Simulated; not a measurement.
## Cr(100) / 5 layers MgO / Cr(100): current against voltage

How does Cr(100) / 5 layers MgO / Cr(100) conduct as the bias rises, and where does the voltage fall?

Method: plane-wave DFT, PBE+D3(BJ), PAW files; relaxation of a short slab with its lowest layers held; PAW set soft_1, in the first sound run; inputs show where later runs differ.

### 1. The structure

The cell holds 18 atoms: 8 Cr, 5 O and 5 Mg. Cell: a = 2.884 Å, b = 2.884 Å, c = 36.609 Å, α = 90.0°, β = 90.0°, γ = 90.0°. It derives from MgO and Cr. Vacuum lies along c.

### 2. Relaxation of a short slab

The distances at the junction aren't known in advance. A short slab of four layers a side finds them cheaply; its lowest layers are held. D3(BJ) dispersion is added in case the barrier binds weakly; it also acts between the metal's atoms, where it tends to overbind.

Contents of input.yaml:

```yaml
crystal:
  lattice:
    - [2.8839, 0.0, 0.0]
    - [0.0, 2.8839, 0.0]
    - [0.0, 0.0, 36.6090758765]
  atoms:
    - { symbol: Cr, position: [0.5, 0.5, 0.1638937847] }
    - { symbol: Cr, position: [0.0, 0.0, 0.2032815585] }
    - { symbol: Cr, position: [0.5, 0.5, 0.2426693323] }
    - { symbol: Cr, position: [0.0, 0.0, 0.2820571061] }
    - { symbol: O, position: [0.0, 0.0, 0.3402056739] }
    - { symbol: Mg, position: [0.5, 0.5, 0.3402056739] }
    - { symbol: O, position: [0.5, 0.5, 0.3996161139] }
    - { symbol: Mg, position: [0.0, 0.0, 0.3996161139] }
    - { symbol: O, position: [0.0, 0.0, 0.4590265538] }
    - { symbol: Mg, position: [0.5, 0.5, 0.4590265538] }
    - { symbol: O, position: [0.5, 0.5, 0.5184369938] }
    - { symbol: Mg, position: [0.0, 0.0, 0.5184369938] }
    - { symbol: O, position: [0.0, 0.0, 0.5778474337] }
    - { symbol: Mg, position: [0.5, 0.5, 0.5778474337] }
    - { symbol: Cr, position: [0.0, 0.0, 0.6359960015] }
    - { symbol: Cr, position: [0.5, 0.5, 0.6753837753] }
    - { symbol: Cr, position: [0.0, 0.0, 0.7147715491] }
    - { symbol: Cr, position: [0.5, 0.5, 0.7541593229] }
kpoints:
  mp_grid: { grid: [9, 9, 1] }
hamiltonian:
  xc: pbe
  dispersion: d3bj
  pseudopotentials: { kind: paw, paw: { folder: soft_1 } }
scf:
  occupations: { method: fermi_dirac, width: 0.1 }
relax:
  f_tol: 0.03
  max_steps: 80
  constraints: [{ sites: [0, 1] }]
output:
  write_potential: true
  write_density: true
  volumetric_format: npy
```

Run with:

```sh
> dft run input.yaml --threads 4 --pin off --max-ram 15360MiB --backend cpu --events-out ev --progress --plain --runs-dir out
```

Numbers of over 12 decimals in the logs are rounded to 6 here.

Log:

```text
Warning: crystal.symmetry: narrowed to the stabiliser of the relax constraints — unitary ops 16 → 8; lowered at sites 0, 1, 16, 17 (the operations that carried what is held of a site onto what its image site leaves free; the constrained walk keeps no symmetry that its constraints do not admit)
Engine: dft, aarch64-unknown-linux-gnu
Pseudopotentials: kind: paw
Pseudopotential: Cr, paw, valence charge 14, recommended cutoff 420 eV (normal), soft_1/Cr.paw
Pseudopotential: O, paw, valence charge 6, recommended cutoff 420 eV (normal), soft_1/O.paw
Pseudopotential: Mg, paw, valence charge 10, recommended cutoff 420 eV (normal), soft_1/Mg.paw
Functional definition: PBE
  parameter kappa = 0.804
  parameter beta = 0.066725
  exchange = pbe_x(kappa = kappa, mu = beta*pi^2/3)
  correlation = pbe_c(beta = beta)
Crystal: 18 atoms, lattice volume = 304.473 Å³
Basis set: ecut = 420 eV, 5927 PW (Γ), exchange–correlation on 40×40×500 points (8 copies of the dense FFT grid, shifted against one another)
Bands: 116, of which v1, the nominal top of the filled ones, is band 96 counted from 1 (95 counted from 0)
Symmetry: 8 space group operations
k-points: 15 of 81
Non-local potential: Cr, projectors of the file, l = 0: 3, l = 1: 2, l = 2: 3, l = 3: 1
Non-local potential: O, projectors of the file, l = 0: 2, l = 1: 2, l = 2: 1
Non-local potential: Mg, projectors of the file, l = 0: 3, l = 1: 2, l = 2: 1
PAW form: soft (Blöchl's): semilocal exchange-correlation on the pseudo side does not see the compensation charge
PAW one-centre angular grid: Cr, 590 points (default); XC on 64 Gauss nodes
PAW one-centre angular grid: O, 110 points (default); XC on 64 Gauss nodes
PAW one-centre angular grid: Mg, 110 points (default); XC on 64 Gauss nodes
Initial density: superposition of atomic densities (neutral atoms: chi_scale 0, normalization atom)
Initial wavefunctions: pseudopotential atomic-orbital guess
Functional: x = pbe(κ = 0.804, μ = 0.219515), c = pbe(β = 0.066725)
SCF iter   1: F=—  HF=-39514.472715 eV  |F-HF|=—  |Δ(HF+E_count)|=         —  Δρ=1.80e-1  dr2=2.30e2  ethr=3.10e-3  ⟨swp⟩=8.9  Hψ=7828  notcnv=0
preconditioner: auto → LDOS  [metal: Δε(μ)=0.102 eV  Ē_g=8.722 eV  σ=0.100 eV  W_gap=0.25  n_scr=88 (ndim 8)  ℏωp=19.9 eV  f_vac=0.326  D(μ)=10.63/eV (n_scr^D=88)  β→1.0]
SCF iter   2: F=—  HF=-39536.402277 eV  |F-HF|=—  |Δ(HF+E_count)|=    2.19e1  Δρ=2.96e-1  dr2=5.37e2  ethr=3.10e-3  ⟨swp⟩=5.5  Hψ=5431  notcnv=0  defer=1  recentre
SCF iter   3: F=—  HF=-39492.470100 eV  |F-HF|=—  |Δ(HF+E_count)|=    4.39e1  Δρ=5.66e-2  dr2=2.02e1  ethr=3.10e-3  ⟨swp⟩=4.1  Hψ=4948  notcnv=0
SCF iter   4: F=—  HF=-39491.276833 eV  |F-HF|=—  |Δ(HF+E_count)|=    1.19e0  Δρ=1.80e-2  dr2=1.92e0  ethr=3.10e-3  ⟨swp⟩=2.5  Hψ=2801  notcnv=0
SCF iter   5: F=—  HF=-39491.165840 eV  |F-HF|=—  |Δ(HF+E_count)|=   1.11e-1  Δρ=1.52e-2  dr2=2.72e0  ethr=1.00e-3  ⟨swp⟩=3.1  Hψ=2925  notcnv=0  defer=1
SCF iter   6: F=—  HF=-39491.165124 eV  |F-HF|=—  |Δ(HF+E_count)|=   7.17e-4  Δρ=9.89e-3  dr2=1.13e0  ethr=1.00e-3  ⟨swp⟩=2.3  Hψ=2104  notcnv=0
SCF iter   7: F=—  HF=-39491.150111 eV  |F-HF|=—  |Δ(HF+E_count)|=   1.50e-2  Δρ=1.77e-3  dr2=2.70e-2  ethr=5.90e-4  ⟨swp⟩=2.7  Hψ=2029  notcnv=0
SCF iter   8: F=—  HF=-39491.148977 eV  |F-HF|=—  |Δ(HF+E_count)|=   1.13e-3  Δρ=1.10e-3  dr2=8.26e-3  ethr=1.41e-5  ⟨swp⟩=2.0  Hψ=2637  notcnv=0
SCF iter   9: F=—  HF=-39491.148717 eV  |F-HF|=—  |Δ(HF+E_count)|=   2.61e-4  Δρ=5.24e-4  dr2=2.60e-3  ethr=4.30e-6  ⟨swp⟩=2.0  Hψ=2177  notcnv=0
SCF iter  10: F=—  HF=-39491.148764 eV  |F-HF|=—  |Δ(HF+E_count)|=   4.74e-5  Δρ=1.49e-4  dr2=1.58e-4  ethr=1.35e-6  ⟨swp⟩=2.1  Hψ=2259  notcnv=0
SCF iter  11: F=—  HF=-39491.148766 eV  |F-HF|=—  |Δ(HF+E_count)|=   1.80e-6  Δρ=8.17e-5  dr2=4.47e-5  ethr=8.23e-8  ⟨swp⟩=2.9  Hψ=2453  notcnv=0
SCF iter  12: F=-39491.148756 eV  HF=-39491.148772 eV  |F-HF|=1.53e-5  |Δ(HF+E_count)|=   5.71e-6  Δρ=4.56e-5  dr2=2.07e-5  ethr=1.17e-8  ⟨swp⟩=12.9  Hψ=16643  notcnv=0
SCF 1 converged in 12 iterations: F = -39491.148756 eV  dr2 = 2.07e-5
  greatest PAW one-centre occupation: 1.000 electrons in one spin orbital (limit 2), on the Cr atom at site 1 (counted from 0), in its partial waves of l = 0
relax step   1: F+E_penalty+E_count = -39491.14875645 eV  Δ(F+E_penalty+E_count) = +0.000e0 eV  max|allowed force component| = 1.636e0 eV/Å  Δτ_max = 0.0000 Å  (12 SCF iters, dr2 threshold 2.25e-5 eV, accepted)
Initial density: handed on by an earlier stage of this run
Initial wavefunctions: those handed on with the density
SCF iter   1: F=—  HF=-39491.928118 eV  |F-HF|=—  |Δ(HF+E_count)|=         —  Δρ=4.08e-2  dr2=2.53e1  ethr=3.10e-3  ⟨swp⟩=4.9  Hψ=4143  notcnv=0
preconditioner: auto → LDOS  [metal: Δε(μ)=0.002 eV  Ē_g=6.769 eV  σ=0.100 eV  W_gap=0.01  n_scr=88 (ndim 8)  ℏωp=20.0 eV  f_vac=0.334  D(μ)=13.96/eV (n_scr^D=116)  β→1.0]
SCF iter   2: F=—  HF=-39491.696063 eV  |F-HF|=—  |Δ(HF+E_count)|=   2.32e-1  Δρ=2.18e-2  dr2=2.42e0  ethr=3.10e-3  ⟨swp⟩=2.0  Hψ=2253  notcnv=0
SCF iter   3: F=—  HF=-39491.640900 eV  |F-HF|=—  |Δ(HF+E_count)|=   5.52e-2  Δρ=1.34e-2  dr2=8.69e-1  ethr=1.26e-3  ⟨swp⟩=2.1  Hψ=2264  notcnv=0
SCF iter   4: F=—  HF=-39491.615785 eV  |F-HF|=—  |Δ(HF+E_count)|=   2.51e-2  Δρ=1.45e-3  dr2=7.67e-3  ethr=4.53e-4  ⟨swp⟩=2.3  Hψ=2205  notcnv=0
SCF iter   5: F=—  HF=-39491.614572 eV  |F-HF|=—  |Δ(HF+E_count)|=   1.21e-3  Δρ=6.12e-4  dr2=5.88e-3  ethr=4.00e-6  ⟨swp⟩=3.0  Hψ=2866  notcnv=0
SCF iter   6: F=—  HF=-39491.614675 eV  |F-HF|=—  |Δ(HF+E_count)|=   1.03e-4  Δρ=2.11e-4  dr2=5.56e-4  ethr=3.06e-6  ⟨swp⟩=1.3  Hψ=1780  notcnv=0
SCF iter   7: F=—  HF=-39491.614731 eV  |F-HF|=—  |Δ(HF+E_count)|=   5.52e-5  Δρ=1.04e-4  dr2=6.34e-5  ethr=5.21e-8  ⟨swp⟩=12.0  Hψ=16381  notcnv=0
SCF iter   8: F=-39491.614730 eV  HF=-39491.614745 eV  |F-HF|=1.56e-5  |Δ(HF+E_count)|=   1.50e-5  Δρ=7.81e-5  dr2=2.15e-5  ethr=3.30e-8  ⟨swp⟩=12.9  Hψ=16634  notcnv=0
SCF 2 converged in 8 iterations: F = -39491.614730 eV  dr2 = 2.15e-5
  greatest PAW one-centre occupation: 1.000 electrons in one spin orbital (limit 2), on the Cr atom at site 16 (counted from 0), in its partial waves of l = 0
relax step   2: F+E_penalty+E_count = -39491.61472993 eV  Δ(F+E_penalty+E_count) = -4.660e-1 eV  max|allowed force component| = 1.322e0 eV/Å  Δτ_max = 0.1927 Å  (8 SCF iters, dr2 threshold 1.00e-4 eV, accepted)
SCF iter   1: F=—  HF=-39492.261762 eV  |F-HF|=—  |Δ(HF+E_count)|=         —  Δρ=4.27e-2  dr2=2.31e1  ethr=3.10e-3  ⟨swp⟩=4.9  Hψ=3993  notcnv=0
[...]
SCF 3 converged in 8 iterations: F = -39491.911919 eV  dr2 = 6.17e-5
  greatest PAW one-centre occupation: 1.000 electrons in one spin orbital (limit 2), on the Cr atom at site 2 (counted from 0), in its partial waves of l = 0
relax step   3: F+E_penalty+E_count = -39491.91191882 eV  Δ(F+E_penalty+E_count) = -2.972e-1 eV  max|allowed force component| = 5.821e-1 eV/Å  Δτ_max = 0.1920 Å  (8 SCF iters, dr2 threshold 1.00e-4 eV, accepted)
[...]
relax step   4: F+E_penalty+E_count = -39491.99564773 eV  Δ(F+E_penalty+E_count) = -8.373e-2 eV  max|allowed force component| = 1.601e-1 eV/Å  Δτ_max = 0.2000 Å  (10 SCF iters, dr2 threshold 6.57e-5 eV, accepted)
[...]
relax step   5: F+E_penalty+E_count = -39492.03760364 eV  Δ(F+E_penalty+E_count) = -4.196e-2 eV  max|allowed force component| = 5.142e-2 eV/Å  Δτ_max = 0.1950 Å  (11 SCF iters, dr2 threshold 1.94e-6 eV, accepted)
[...]
relax step   6: F+E_penalty+E_count = -39492.04756611 eV  Δ(F+E_penalty+E_count) = -9.962e-3 eV  max|allowed force component| = 6.580e-2 eV/Å  Δτ_max = 0.1774 Å  (12 SCF iters, accepted)
SCF iter   1: F=—  HF=-39492.055085 eV  |F-HF|=—  |Δ(HF+E_count)|=         —  Δρ=5.05e-3  dr2=3.03e-1  ethr=2.43e-3  ⟨swp⟩=2.1  Hψ=2368  notcnv=0
preconditioner: auto → LDOS  [metal: Δε(μ)=0.032 eV  Ē_g=6.721 eV  σ=0.100 eV  W_gap=0.08  n_scr=88 (ndim 8)  ℏωp=20.0 eV  f_vac=0.354  D(μ)=13.56/eV (n_scr^D=116)  β→1.0]
SCF iter   2: F=—  HF=-39492.052072 eV  |F-HF|=—  |Δ(HF+E_count)|=   3.01e-3  Δρ=3.97e-3  dr2=6.34e-2  ethr=1.58e-4  ⟨swp⟩=1.2  Hψ=2014  notcnv=0
SCF iter   3: F=—  HF=-39492.049885 eV  |F-HF|=—  |Δ(HF+E_count)|=   2.19e-3  Δρ=2.33e-3  dr2=2.71e-2  ethr=3.30e-5  ⟨swp⟩=2.0  Hψ=1946  notcnv=0
SCF iter   4: F=—  HF=-39492.049022 eV  |F-HF|=—  |Δ(HF+E_count)|=   8.63e-4  Δρ=3.88e-4  dr2=6.73e-4  ethr=1.41e-5  ⟨swp⟩=1.5  Hψ=1780  notcnv=0
SCF iter   5: F=—  HF=-39492.048941 eV  |F-HF|=—  |Δ(HF+E_count)|=   8.02e-5  Δρ=6.91e-5  dr2=6.65e-5  ethr=3.50e-7  ⟨swp⟩=2.0  Hψ=2417  notcnv=0
SCF iter   6: F=—  HF=-39492.048280 eV  |F-HF|=—  |Δ(HF+E_count)|=   6.61e-4  Δρ=3.69e-5  dr2=1.88e-5  ethr=3.47e-8  ⟨swp⟩=2.1  Hψ=2668  notcnv=0
SCF iter   7: F=—  HF=-39492.048283 eV  |F-HF|=—  |Δ(HF+E_count)|=   2.70e-6  Δρ=2.32e-5  dr2=2.37e-6  ethr=9.78e-9  ⟨swp⟩=2.1  Hψ=2205  notcnv=0
SCF iter   8: F=—  HF=-39492.048283 eV  |F-HF|=—  |Δ(HF+E_count)|=   2.97e-7  Δρ=9.76e-6  dr2=3.54e-7  ethr=1.23e-9  ⟨swp⟩=2.9  Hψ=2498  notcnv=0
SCF iter   9: F=—  HF=-39492.048283 eV  |F-HF|=—  |Δ(HF+E_count)|=   1.09e-7  Δρ=4.97e-6  dr2=1.21e-7  ethr=5.21e-11  ⟨swp⟩=11.0  Hψ=12821  notcnv=0
SCF iter  10: F=-39492.048283 eV  HF=-39492.048283 eV  |F-HF|=1.49e-8  |Δ(HF+E_count)|=   1.22e-7  Δρ=2.20e-6  dr2=3.75e-8  ethr=5.21e-11  ⟨swp⟩=10.1  Hψ=11103  notcnv=0
SCF 7 converged in 10 iterations: F = -39492.048283 eV  dr2 = 3.75e-8
relax step   7: F+E_penalty+E_count = -39492.04828274 eV  Δ(F+E_penalty+E_count) = -7.166e-4 eV  max|allowed force component| = 2.920e-2 eV/Å  Δτ_max = 0.0185 Å  (10 SCF iters, accepted)
NSCF: frozen V_eff on 15 k-points
the band table was solved once a step of the walk had ended and its energy, with any forces and stress, was formed, with the checks that follow a solve (7425 applications of the Hamiltonian). They found nothing against the state; the energy, forces and stress were not computed again (output.eigenvalues in the input reference)
WARN: The output density's exchange-correlation potential varies sharply where the density is thin. Do not read a vacuum level from v_tot or v_xc, or from such a field of the output density. On a cell that repeats whose density bears no net charge and no dipole along the vacuum's axis use v_es (v_loc + v_h of the components); under efield.dipole_correction with no amplitude use v_es + v_field, which holds any externa [...]
SCF converged after 10 iterations
Free energy (F): -39492.048283 eV
Harris-Foulkes:  -39492.048283 eV  (|F-HF|=1.49e-8)
Internal energy: -39491.609167 eV  (E = F + TS)
E sigma→0 (E₀):  -39491.828725 eV
Entropy (-TS):   -0.439115 eV (-24.395 meV/atom)
Fermi energy:    7.860878 eV
--- Per-component energies (eV) ---
  E_band       = -4170.214670
  E_kinetic    = 3648.806821
  E_local      = -340341.025017  (includes V_loc(G=0)·N_el)
  E_nonlocal   = 1579.687116
  E_hartree    = 167681.252525
  E_xc         = -1429.624555
  E_vxc        = -1823.816198  (∫ρ·V_xc dr)
  E_paw        = -12071.197184  (= ΣΔE_a)
  E_vpaw       = -2596.303836  (= ΣTr[D̂ρ^β])
  E_aug_tail   = 0.009459  (compensation charges beyond the density's cutoff)
  E_ewald      = 141446.578498
  E_disp       = -6.096831  (pairwise vdW)
  E_smearing   = -0.439115  (= −TS)
  E_closure    = 0.000000  (closes the sum)
  Σ components = -39492.048283   (vs F -39492.048283, Δ=0.00e0)
--- Forces (eV/Å), atoms counted from 1 ---
  atom   1  Cr    -0.00000000     0.00000000     1.84334849
  atom   2  Cr    -0.00000000     0.00000000    -1.88456144
  atom   3  Cr     0.00000000     0.00000000     0.00313171
  atom   4  Cr     0.00000000     0.00000000     0.02657719
  atom   5  O      0.00000000     0.00000000     0.02920117
  atom   6  Mg     0.00000000     0.00000000     0.00292398
  atom   7  O     -0.00000000     0.00000000    -0.01232158
  atom   8  Mg     0.00000000     0.00000000    -0.00833337
  atom   9  O      0.00000000     0.00000000    -0.00725937
  atom  10  Mg     0.00000000     0.00000000     0.00055852
  atom  11  O     -0.00000000     0.00000000     0.00461301
  atom  12  Mg     0.00000000     0.00000000     0.00784052
  atom  13  O     -0.00000000     0.00000000    -0.01338284
  atom  14  Mg    -0.00000000     0.00000000     0.00321255
  atom  15  Cr     0.00000000     0.00000000     0.00368499
  atom  16  Cr     0.00000000     0.00000000     0.00057850
  atom  17  Cr     0.00000000     0.00000000     0.00762551
  atom  18  Cr    -0.00000000     0.00000000    -0.00726071
  max |Σ_I F_I| component: 1.77e-4 eV/Å
--- Band table (eV; the first three rows and the last of 15) ---
  k-point 0: bands = [... 92 lower, 7.6437, 7.6437, 7.6881, 7.7047, 7.7047, 7.7536, 8.1401, 8.2111, ... 16 higher]
  k-point 1: bands = [... 92 lower, 7.6012, 7.6857, 7.7357, 7.7575, 7.8675, 7.9011, 7.9824, 8.1830, ... 16 higher]
  k-point 2: bands = [... 92 lower, 7.3799, 7.6264, 7.6389, 7.7263, 7.7860, 7.8800, 8.3407, 8.5202, ... 16 higher]
  k-point 14: bands = [... 92 lower, 8.1315, 8.3742, 8.4975, 8.5767, 8.7481, 8.9110, 8.9699, 9.0417, ... 16 higher]
--- Relaxed structure (7 steps of the walk, 7 accepted, 0 SCFs on fresh bases) ---
  F+E_penalty+E_count = -39492.04828274 eV   max|allowed force component| = 2.920e-2 eV/Å
  atoms:
    - { symbol: Cr, position: [0.5, 0.5, 0.163894] }
    - { symbol: Cr, position: [0.0, 0.0, 0.203282] }
    - { symbol: Cr, position: [0.5, 0.5, 0.243550] }
    - { symbol: Cr, position: [0, 0.0, 0.276585] }
    - { symbol: O, position: [0, 0.0, 0.333328] }
    - { symbol: Mg, position: [0.5, 0.5, 0.331387] }
    - { symbol: O, position: [0.5, 0.5, 0.391116] }
    - { symbol: Mg, position: [0, 0.0, 0.391427] }
    - { symbol: O, position: [0, 0.0, 0.449848] }
    - { symbol: Mg, position: [0.5, 0.5, 0.449898] }
    - { symbol: O, position: [0.5, 0.5, 0.508541] }
    - { symbol: Mg, position: [0, 0.0, 0.508347] }
    - { symbol: O, position: [0, 0.0, 0.566294] }
    - { symbol: Mg, position: [0.5, 0.5, 0.568314] }
    - { symbol: Cr, position: [0, 0.0, 0.623196] }
    - { symbol: Cr, position: [0.5, 0.5, 0.654138] }
    - { symbol: Cr, position: [0, 0.0, 0.698137] }
    - { symbol: Cr, position: [0.5, 0.5, 0.728900] }
```

Elapsed: 2.8 min, on 4 threads of Arm Neoverse V1, shared host; peak memory 1.2 GiB; 11 min of CPU time.

This run has no spin polarisation, although Cr can carry a moment.

The steps of the relaxation:

```csv
step,energy less that of the first step (eV),largest force component (eV/Å)
1,0.0000,1.6358
2,-0.4660,1.3222
3,-0.7632,0.5821
4,-0.8469,0.1601
5,-0.8888,0.0514
6,-0.8988,0.0658
7,-0.8995,0.0292
```

The atoms that moved most (Å):

```
atom     dx     dy      dz  length
Cr18  0.000  0.000  -0.925   0.925
Cr16  0.000  0.000  -0.778   0.778
Cr17  0.000  0.000  -0.609   0.609
Cr15  0.000  0.000  -0.469   0.469
 O13  0.000  0.000  -0.423   0.423
Mg12  0.000  0.000  -0.369   0.369
 O11  0.000  0.000  -0.362   0.362
Mg14  0.000  0.000  -0.349   0.349
```

The relaxed structure:

```cif
data_structure
_symmetry_space_group_name_H-M 'P 1'
_symmetry_Int_Tables_number 1
_cell_length_a 2.8839
_cell_length_b 2.8839
_cell_length_c 36.6091
_cell_angle_alpha 90.000
_cell_angle_beta 90.000
_cell_angle_gamma 90.000
_cell_volume 304.47
loop_
_atom_site_label
_atom_site_type_symbol
_atom_site_fract_x
_atom_site_fract_y
_atom_site_fract_z
_atom_site_occupancy
Cr1 Cr 0.50000 0.50000 0.16389 1
Cr2 Cr 0.00000 0.00000 0.20328 1
Cr3 Cr 0.50000 0.50000 0.24355 1
Cr4 Cr 0.00000 0.00000 0.27658 1
O5 O 0.00000 0.00000 0.33333 1
Mg6 Mg 0.50000 0.50000 0.33139 1
O7 O 0.50000 0.50000 0.39112 1
Mg8 Mg 0.00000 0.00000 0.39143 1
O9 O 0.00000 0.00000 0.44985 1
Mg10 Mg 0.50000 0.50000 0.44990 1
O11 O 0.50000 0.50000 0.50854 1
Mg12 Mg 0.00000 0.00000 0.50835 1
O13 O 0.00000 0.00000 0.56629 1
Mg14 Mg 0.50000 0.50000 0.56831 1
Cr15 Cr 0.00000 0.00000 0.62320 1
Cr16 Cr 0.50000 0.50000 0.65414 1
Cr17 Cr 0.00000 0.00000 0.69814 1
Cr18 Cr 0.50000 0.50000 0.72890 1
```

Numbers from this step:

* free energy: -39492.0483 eV
* energy at zero smearing: -39491.8287 eV
* Fermi energy: 7.861 eV

One spacing between layers goes from 1.44 Å at the start to 1.13 Å. The largest force component on a free atom ends at 0.029 eV/Å, under the tolerance of 0.03, after 7 steps.

(Part 1 of 2 ends here.)

[Logs are printed without paths, hosts, clocks, repeated set-up lines and the standing remarks that a program may print on its own settings, such as how far it seeks lower states.]

[Hosts, paths, dates, database ids (printed as entryN), source tags and the programs' standing remarks are cut or masked in the printed files.]
